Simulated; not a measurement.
# Dielectric response of NaI (001) films, part 2 of 3

Aim: the electronic and static ε of rocksalt NaI (001) from films of several thicknesses in a field.

Plane-wave DFT, PBE, built-in PAW (set soft_1); PAW set soft_1 (the session's first sound run).

So far. Step 9 (Response with the atoms relaxed, 6 atoms, units 3): The induced dipole is that of a conductor 9.45 Å thick. Step 10 (Relaxation, 10 atoms, units 5): The gap is 3.71 eV, with the valence edge 6.00 eV and the conduction edge 2.30 eV under the upper vacuum level.

## Step 11: Single point on the relaxed film, 10 atoms, units 5

input.yaml reads:

```yaml
crystal:
  lattice:
    - [4.57498087, 0.0, 0.0]
    - [0.0, 4.57498087, 0.0]
    - [0.0, 0.0, 30.94]
  atoms:
    - { symbol: Na, position: [0.5, 0.5, 0.2921961538] }
    - { symbol: I, position: [0.0, 0.0, 0.2855331295] }
    - { symbol: Na, position: [0.0, 0.0, 0.3920822145] }
    - { symbol: I, position: [0.5, 0.5, 0.3946975739] }
    - { symbol: Na, position: [0.5, 0.5, 0.5000000014] }
    - { symbol: I, position: [0.0, 0.0, 0.4999999975] }
    - { symbol: Na, position: [0.0, 0.0, 0.6079177884] }
    - { symbol: I, position: [0.5, 0.5, 0.6053024255] }
    - { symbol: Na, position: [0.5, 0.5, 0.7078038482] }
    - { symbol: I, position: [0.0, 0.0, 0.7144668673] }
kpoints:
  mp_grid: { grid: [6, 6, 1] }
hamiltonian:
  xc: pbe
  pseudopotentials: { kind: paw, paw: { folder: soft_1 } }
scf:
  occupations: { method: fixed }
  convergence: { dr2_threshold: 1.0e-09 }
efield:
  axis: 3
  dipole_correction: true
  ramp_position: 0.97
  ramp_width: 0.06
output:
  eigenvalues: true
  write_potential: true
  write_density: true
  volumetric_format: npy
  elf: true
```

Launch:

```console
> dft run input.yaml --threads 4 --pin off --max-ram 8192MiB --backend cpu --events-out ev --progress --plain --runs-dir out
```

Wall time 18 s (4 threads of Arm Neoverse V2, shared host); peak memory 1.4 GiB.

The gap is 3.71 eV, with the valence edge 6.00 eV and the conduction edge 2.30 eV under the upper vacuum level.

## Step 12: Single point, 10 atoms, units 5, field 0.05 V/Å

Edit input.yaml of step 11 so:

```diff
@@ -23,3 +23,3 @@
   occupations: { method: fixed }
-  convergence: { dr2_threshold: 1.0e-09 }
+  convergence: { dr2_threshold: 1.0e-10 }
 efield:
@@ -29,4 +29,4 @@
   ramp_width: 0.06
+  amplitude: 0.05
 output:
-  eigenvalues: true
   write_potential: true
@@ -34,2 +34 @@
   volumetric_format: npy
-  elf: true
```

Elapsed: 19 s, on 4 threads; peak memory 1.4 GiB; 73 s of CPU time.

The dipole is 0.0684 e·Å, and the gap on the mesh 3.658 eV.

## Step 13: Atoms held, 10 atoms, units 5, field -0.05 V/Å

Edit input.yaml of step 12 so:

```diff
@@ -29,3 +29,3 @@
   ramp_width: 0.06
-  amplitude: 0.05
+  amplitude: -0.05
 output:
```

Elapsed: 19 s, on 4 threads; peak memory 1.4 GiB.

The dipole is -0.0684 e·Å, and the gap on the mesh 3.658 eV.

## Step 14: Response with the atoms held, 10 atoms, units 5

This step: plane-wave DFT, PBE, built-in PAW (set soft_1); response to a field along the normal, atoms held; PAW set soft_1.

Local field over the applied field, running mean. From the potentials at -0.05 and 0.05 V/Å; running mean over 3.235 Å, taken twice. Table of local field over applied field by z:

z (Å), local field over applied field and a bar from the least value:
```
        4      0.974 ##############################
        5      0.953 #############################
        6      0.845 ########################
        7      0.668 #################
        8      0.478 ########
        9      0.348 ##
       10      0.298 
       11      0.295 
       12      0.299 
       13      0.299 
       14      0.298 
       15      0.297 
       16      0.297 
       17      0.298 
       18      0.299 
       19      0.298 
       20      0.295 
       21      0.299 
       22      0.354 ###
       23      0.488 #########
       24      0.680 #################
       25      0.854 #########################
       26      0.957 #############################
```

The induced dipole is that of a conductor 11.82 Å thick.

## Step 15: Field on, atoms free, 10 atoms, units 5, field 0.05 V/Å

This step: plane-wave DFT, PBE, built-in PAW (set soft_1); PAW set soft_1.

The same pair of relaxations in the field for this thickness.

Edit input.yaml of step 13 so:

```diff
@@ -29,3 +29,6 @@
   ramp_width: 0.06
-  amplitude: -0.05
+  amplitude: 0.05
+relax:
+  f_tol: 0.0006
+  max_steps: 70
 output:
```

Wall time 40 s (4 threads); peak memory 1.3 GiB; 2.6 min of CPU time.

Relaxation path:

```csv
step,energy less that of the first step (eV),largest force component (eV/Å)
1,0.0000,0.0185
2,-0.0004,0.0081
3,-0.0005,0.0009
4,-0.0005,0.0004
```

The run keeps the 8 symmetry operations that it works with, so distortions that break them were not tested.

The relaxed structure:

```xyz
10
Lattice="4.5750 0.0000 0.0000 0.0000 4.5750 0.0000 0.0000 0.0000 30.9400" Properties=species:S:1:pos:R:3
Na    2.2875    2.2875    9.0467
I     0.0000    0.0000    8.8254
Na    0.0000    0.0000   12.1354
I     2.2875    2.2875   12.2094
Na    2.2875    2.2875   15.4761
I     0.0000    0.0000   15.4640
Na    0.0000    0.0000   18.8136
I     2.2875    2.2875   18.7252
Na    2.2875    2.2875   21.9063
I     0.0000    0.0000   22.0979
```

The relaxation took 4 steps and lowered the energy by 4.8e-4 eV; the largest force on the free atoms ends at 4.0e-4 eV/Å.

The dipole is 0.0877 e·Å, and the gap on the mesh 3.698 eV.

## Step 16: Field on, atoms free, 10 atoms, units 5, field -0.05 V/Å

Edit input.yaml of step 15 so:

```diff
@@ -29,3 +29,3 @@
   ramp_width: 0.06
-  amplitude: 0.05
+  amplitude: -0.05
 relax:
```

Elapsed: 46 s, on 4 threads; peak memory 1.3 GiB.

Step by step:

| step | energy less that of the first step (eV) | largest force component (eV/Å) |
| --- | --- | --- |
| 1 | 0.0000 | 0.0185 |
| 2 | -0.0004 | 0.0081 |
| 3 | -0.0005 | 0.0009 |
| 4 | -0.0005 | 0.0004 |

Forces are held to the 8 operations that the run works with; a distortion that breaks them can't arise in this run.

Final coordinates:

```cif
data_structure
_symmetry_space_group_name_H-M 'P 1'
_symmetry_Int_Tables_number 1
_cell_length_a 4.5750
_cell_length_b 4.5750
_cell_length_c 30.9400
_cell_angle_alpha 90.000
_cell_angle_beta 90.000
_cell_angle_gamma 90.000
_cell_volume 647.59
loop_
_atom_site_label
_atom_site_type_symbol
_atom_site_fract_x
_atom_site_fract_y
_atom_site_fract_z
_atom_site_occupancy
Na1 Na 0.50000 0.50000 0.29197 1
I2 I 0.00000 0.00000 0.28578 1
Na3 Na 0.00000 0.00000 0.39193 1
I4 I 0.50000 0.50000 0.39479 1
Na5 Na 0.50000 0.50000 0.49980 1
I6 I 0.00000 0.00000 0.50019 1
Na7 Na 0.00000 0.00000 0.60778 1
I8 I 0.50000 0.50000 0.60538 1
Na9 Na 0.50000 0.50000 0.70761 1
I10 I 0.00000 0.00000 0.71476 1
```

The relaxation took 4 steps and lowered the energy by 4.8e-4 eV; the largest force on the free atoms ends at 4.0e-4 eV/Å.

The dipole is -0.0877 e·Å, and the gap on the mesh 3.698 eV.

## Step 17: Response with the atoms relaxed, 10 atoms, units 5

This step: plane-wave DFT, PBE, built-in PAW (set soft_1); response to a field along the normal, atoms relaxed; PAW set soft_1.

Local field over the applied field, running mean. From the potentials at -0.05 and 0.05 V/Å; running mean over 3.235 Å, taken twice. The local field over applied field by z:

z (Å), local field over applied field and a bar:
```
      4.0      0.971 ##############################
      4.5      0.954 #############################
      5.0      0.865 ###########################
      5.5      0.825 #########################
      6.0      0.758 #######################
      6.5      0.670 #####################
      7.0      0.571 #################
      7.5      0.456 ##############
      8.0      0.405 ############
      8.5      0.366 ###########
      9.0      0.234 #######
      9.5      0.167 #####
     10.0      0.089 ##
     10.5      0.076 ##
     11.0      0.070 ##
     11.5      0.016 
     12.0      0.024 
     12.5      0.065 ##
     13.0      0.097 ###
     13.5      0.120 ###
     14.0      0.118 ###
     14.5      0.129 ####
     15.0      0.161 #####
     15.5      0.147 ####
     16.0      0.161 #####
     16.5      0.125 ###
     17.0      0.119 ###
     17.5      0.119 ###
     18.0      0.092 ##
     18.5      0.063 #
     19.0      0.018 
     19.5      0.022 
     20.0      0.072 ##
     20.5      0.076 ##
     21.0      0.094 ##
     21.5      0.177 #####
     22.0      0.247 #######
     22.5      0.380 ###########
     23.0      0.404 ############
     23.5      0.468 ##############
     24.0      0.585 ##################
     24.5      0.679 #####################
     25.0      0.770 ########################
     25.5      0.828 #########################
     26.0      0.877 ###########################
     26.5      0.961 ##############################
```

The induced dipole is that of a conductor 15.16 Å thick.

## Step 18: Relaxation, 16 atoms, units 8

This step: plane-wave DFT, PBE, built-in PAW (set soft_1); PAW set soft_1.

System of this step: NaI (001), 8 units. The cell holds 16 atoms: 8 Na and 8 I. Its edges and angles: a = 4.575 Å, b = 4.575 Å, c = 40.645 Å, α = 90.0°, β = 90.0°, γ = 90.0°. It derives from NaI (rocksalt NaI). Vacuum lies along c.

input.yaml reads:

```yaml
crystal:
  lattice:
    - [4.57498087, 0.0, 0.0]
    - [0.0, 4.57498087, 0.0]
    - [0.0, 0.0, 40.645]
  atoms:
    - { symbol: Na, position: [0.5, 0.5, 0.2214294501] }
    - { symbol: I, position: [0.0, 0.0, 0.2214294501] }
    - { symbol: Na, position: [0.0, 0.0, 0.3010210358] }
    - { symbol: I, position: [0.5, 0.5, 0.3010210358] }
    - { symbol: Na, position: [0.5, 0.5, 0.3806126215] }
    - { symbol: I, position: [0.0, 0.0, 0.3806126215] }
    - { symbol: Na, position: [0.0, 0.0, 0.4602042072] }
    - { symbol: I, position: [0.5, 0.5, 0.4602042072] }
    - { symbol: Na, position: [0.5, 0.5, 0.5397957928] }
    - { symbol: I, position: [0.0, 0.0, 0.5397957928] }
    - { symbol: Na, position: [0.0, 0.0, 0.6193873785] }
    - { symbol: I, position: [0.5, 0.5, 0.6193873785] }
    - { symbol: Na, position: [0.5, 0.5, 0.6989789642] }
    - { symbol: I, position: [0.0, 0.0, 0.6989789642] }
    - { symbol: Na, position: [0.0, 0.0, 0.7785705499] }
    - { symbol: I, position: [0.5, 0.5, 0.7785705499] }
kpoints:
  mp_grid: { grid: [6, 6, 1] }
hamiltonian:
  xc: pbe
  pseudopotentials: { kind: paw, paw: { folder: soft_1 } }
scf:
  occupations: { method: fixed }
  convergence: { dr2_threshold: 1.0e-09 }
efield:
  axis: 3
  dipole_correction: true
  ramp_position: 0.97
  ramp_width: 0.06
relax:
  f_tol: 0.003
  max_steps: 100
output:
  write_potential: true
  write_density: true
  volumetric_format: npy
```

The job ended after 2.5 min (4 threads; peak memory 2.3 GiB).

Relaxation path:

```csv
step,energy less that of the first step (eV),largest force component (eV/Å)
1,0.0000,0.1706
2,-0.0327,0.0508
3,-0.0391,0.0151
4,-0.0397,0.0048
5,-0.0398,0.0014
```

The run keeps the 8 symmetry operations that it works with, so distortions that break them were not tested.

The atoms that moved most (Å):

```
atom     dx     dy      dz  length
 I16  0.000  0.000   0.234   0.234
  I2  0.000  0.000  -0.234   0.234
Na13  0.000  0.000   0.181   0.181
 Na3  0.000  0.000  -0.181   0.181
 I14  0.000  0.000   0.084   0.084
  I4  0.000  0.000  -0.084   0.084
  I6  0.000  0.000  -0.080   0.080
 I12  0.000  0.000   0.080   0.080
```

Final coordinates:

```cif
data_structure
_symmetry_space_group_name_H-M 'P 1'
_symmetry_Int_Tables_number 1
_cell_length_a 4.5750
_cell_length_b 4.5750
_cell_length_c 40.6450
_cell_angle_alpha 90.000
_cell_angle_beta 90.000
_cell_angle_gamma 90.000
_cell_volume 850.72
loop_
_atom_site_label
_atom_site_type_symbol
_atom_site_fract_x
_atom_site_fract_y
_atom_site_fract_z
_atom_site_occupancy
Na1 Na 0.50000 0.50000 0.22090 1
I2 I 0.00000 0.00000 0.21566 1
Na3 Na 0.00000 0.00000 0.29657 1
I4 I 0.50000 0.50000 0.29894 1
Na5 Na 0.50000 0.50000 0.37954 1
I6 I 0.00000 0.00000 0.37865 1
Na7 Na 0.00000 0.00000 0.45935 1
I8 I 0.50000 0.50000 0.45979 1
Na9 Na 0.50000 0.50000 0.54065 1
I10 I 0.00000 0.00000 0.54021 1
Na11 Na 0.00000 0.00000 0.62046 1
I12 I 0.50000 0.50000 0.62135 1
Na13 Na 0.50000 0.50000 0.70343 1
I14 I 0.00000 0.00000 0.70106 1
Na15 Na 0.00000 0.00000 0.77910 1
I16 I 0.50000 0.50000 0.78434 1
```

Running mean over 3.235 Å of the planar mean; the ramp of the sawtooth is left out. Electron's electrostatic potential energy less the highest filled level against z:

```
z (Å)  electron's electrostatic potential energy less the highest filled level (eV)
    4                                                                          5.98
    5                                                                          5.96
    6                                                                          5.79
    7                                                                          3.87
    8                                                                         0.582
    9                                                                        0.0574
   10                                                                         0.174
   11                                                                         0.130
   12                                                                        0.0170
   13                                                                         0.113
   14                                                                         0.281
   15                                                                         0.100
   16                                                                         0.103
   17                                                                         0.204
   18                                                                        0.0991
   19                                                                        0.0744
   20                                                                         0.222
   21                                                                         0.148
   22                                                                        0.0658
   23                                                                         0.167
   24                                                                         0.197
   25                                                                        0.0857
   26                                                                         0.126
   27                                                                         0.310
   28                                                                        0.0639
   29                                                                        0.0198
   30                                                                        0.0474
   31                                                                         0.132
   32                                                                         0.112
   33                                                                          1.47
   34                                                                          4.89
   35                                                                          5.91
   36                                                                          5.97
   37                                                                          5.98
```

The relaxation took 5 steps and lowered the energy by 0.040 eV; the largest force on the free atoms ends at 0.0014 eV/Å.

The gap is 3.66 eV, with the valence edge 5.98 eV and the conduction edge 2.31 eV under the upper vacuum level.

## Step 19: Side by side

Times are for 4 threads of Arm Neoverse V2, shared host. Results by setting:

| no. | units | gap by band count (eV) | ionisation energy, upper face (eV) | electron affinity, upper face (eV) | time | memory (GiB) |
| --- | --- | --- | --- | --- | --- | --- |
| 1 | 3 | 3.767 | 6.018 | 2.251 | 16 s | 0.85 |
| 2 | 5 | 3.705 | 6.001 | 2.296 | 49 s | 1.3 |
| 3 | 8 | 3.665 | 5.976 | 2.312 | 2.5 min | 2.3 |

The runs together. The valence density, planar mean by z:

| z (Å) | 3 (e/Å³) | 5 (e/Å³) | 8 (e/Å³) |
| --- | --- | --- | --- |
| 5 | 3.8e-5 | 4.2e-5 | 5.2e-5 |
| 6 | 5.8e-4 | 6.9e-4 | 8.3e-4 |
| 7 | 0.00926 | 0.0111 | 0.0132 |
| 8 | 0.118 | 0.133 | 0.159 |
| 9 | 1.26 | 1.21 | 1.16 |
| 10 | 0.0890 | 0.0799 | 0.0695 |
| 11 | 0.0646 | 0.0686 | 0.0775 |
| 12 | 1.02 | 1.13 | 1.22 |
| 13 | 0.175 | 0.160 | 0.140 |
| 14 | 0.0421 | 0.0468 | 0.0512 |
| 15 | 0.463 | 0.518 | 0.638 |
| 16 | 0.484 | 0.403 | 0.321 |
| 17 | 0.0326 | 0.0449 | 0.0425 |
| 18 | 0.00215 | 0.192 | 0.231 |
| 19 | 1.3e-4 | 1.03 | 0.827 |
| 20 | 3.0e-6 | 0.0619 | 0.0576 |
| 21 | 1.4e-6 | 0.0909 | 0.114 |
| 22 | -2.2e-6 | 1.22 | 1.29 |
| 23 | -3.5e-6 | 0.119 | 0.0956 |
| 24 | 0 | 0.00922 | 0.0641 |

## Step 20: Single point on the relaxed film, 16 atoms, units 8

input.yaml reads:

```yaml
crystal:
  lattice:
    - [4.57498087, 0.0, 0.0]
    - [0.0, 4.57498087, 0.0]
    - [0.0, 0.0, 40.645]
  atoms:
    - { symbol: Na, position: [0.5, 0.5, 0.2209029071] }
    - { symbol: I, position: [0.0, 0.0, 0.2156642394] }
    - { symbol: Na, position: [0.0, 0.0, 0.2965712991] }
    - { symbol: I, position: [0.5, 0.5, 0.2989449856] }
    - { symbol: Na, position: [0.5, 0.5, 0.3795417038] }
    - { symbol: I, position: [0.0, 0.0, 0.3786507975] }
    - { symbol: Na, position: [0.0, 0.0, 0.4593537217] }
    - { symbol: I, position: [0.5, 0.5, 0.4597861057] }
    - { symbol: Na, position: [0.5, 0.5, 0.5406462936] }
    - { symbol: I, position: [0.0, 0.0, 0.5402138362] }
    - { symbol: Na, position: [0.0, 0.0, 0.6204583123] }
    - { symbol: I, position: [0.5, 0.5, 0.6213491813] }
    - { symbol: Na, position: [0.5, 0.5, 0.7034287133] }
    - { symbol: I, position: [0.0, 0.0, 0.701055026] }
    - { symbol: Na, position: [0.0, 0.0, 0.7790971041] }
    - { symbol: I, position: [0.5, 0.5, 0.7843357734] }
kpoints:
  mp_grid: { grid: [6, 6, 1] }
hamiltonian:
  xc: pbe
  pseudopotentials: { kind: paw, paw: { folder: soft_1 } }
scf:
  occupations: { method: fixed }
  convergence: { dr2_threshold: 1.0e-09 }
efield:
  axis: 3
  dipole_correction: true
  ramp_position: 0.97
  ramp_width: 0.06
output:
  eigenvalues: true
  dos: { projected: true, e_range: [-7, 7] }
  write_potential: true
  write_density: true
  volumetric_format: npy
checkpoint:
  write: end8.run
  compress: false
  write_wavefunctions: false
```

The job ended after 50 s (4 threads; peak memory 2.5 GiB).

Running mean over 3.235 Å of the planar mean; the ramp of the sawtooth is left out. Electron's electrostatic potential energy less the highest filled level against z:

z (Å), electron's electrostatic potential energy less the highest filled level (eV) and a bar:
```
        4       5.98 ##############################
        5       5.96 ##############################
        6       5.79 #############################
        7       3.86 ###################
        8       0.58 ###
        9       0.06 
       10       0.17 #
       11       0.13 #
       12       0.02 
       13       0.11 
       14       0.28 #
       15       0.10 
       16       0.10 
       17       0.20 #
       18       0.10 
       19       0.07 
       20       0.22 #
       21       0.15 #
       22       0.07 
       23       0.17 #
       24       0.20 #
       25       0.09 
       26       0.13 #
       27       0.31 #
       28       0.06 
       29       0.02 
       30       0.05 
       31       0.13 #
       32       0.11 
       33       1.47 #######
       34       4.89 #########################
       35       5.91 ##############################
       36       5.97 ##############################
       37       5.98 ##############################
```

The gap is 3.66 eV, with the valence edge 5.98 eV and the conduction edge 2.31 eV under the upper vacuum level.

## Step 21: Single point, 16 atoms, units 8, field 0.05 V/Å

Edit input.yaml of step 20 so:

```diff
@@ -29,3 +29,3 @@
   occupations: { method: fixed }
-  convergence: { dr2_threshold: 1.0e-09 }
+  convergence: { dr2_threshold: 1.0e-10 }
 efield:
@@ -35,5 +35,4 @@
   ramp_width: 0.06
+  amplitude: 0.05
 output:
-  eigenvalues: true
-  dos: { projected: true, e_range: [-7, 7] }
   write_potential: true
@@ -41,5 +40 @@
   volumetric_format: npy
-checkpoint:
-  write: end8.run
-  compress: false
-  write_wavefunctions: false
```

Run time: 50 s. Hardware: 4 threads; peak memory 2.5 GiB.

The dipole is 0.108 e·Å, and the gap on the mesh 3.522 eV.

## Step 22: Single point, 16 atoms, units 8, field -0.05 V/Å

Edit input.yaml of step 21 so:

```diff
@@ -35,3 +35,3 @@
   ramp_width: 0.06
-  amplitude: 0.05
+  amplitude: -0.05
 output:
```

Wall time 45 s (4 threads); peak memory 2.5 GiB; 2.9 min of CPU time.

The dipole is -0.108 e·Å, and the gap on the mesh 3.522 eV.

(Part 2 of 3 ends here.)

[Logs are printed without paths, hosts, clocks, repeated set-up lines and the standing remarks that a program may print on its own settings, such as how far it seeks lower states.]

[Hosts, paths, dates, database ids (printed as entryN), source tags and the programs' standing remarks are cut or masked in the printed files.]

[Maps of the electrostatic potential energy from the program leave out the sawtooth potential of an applied field or a dipole correction, so their vacuum need not be flat; planar profiles and work functions include it.]
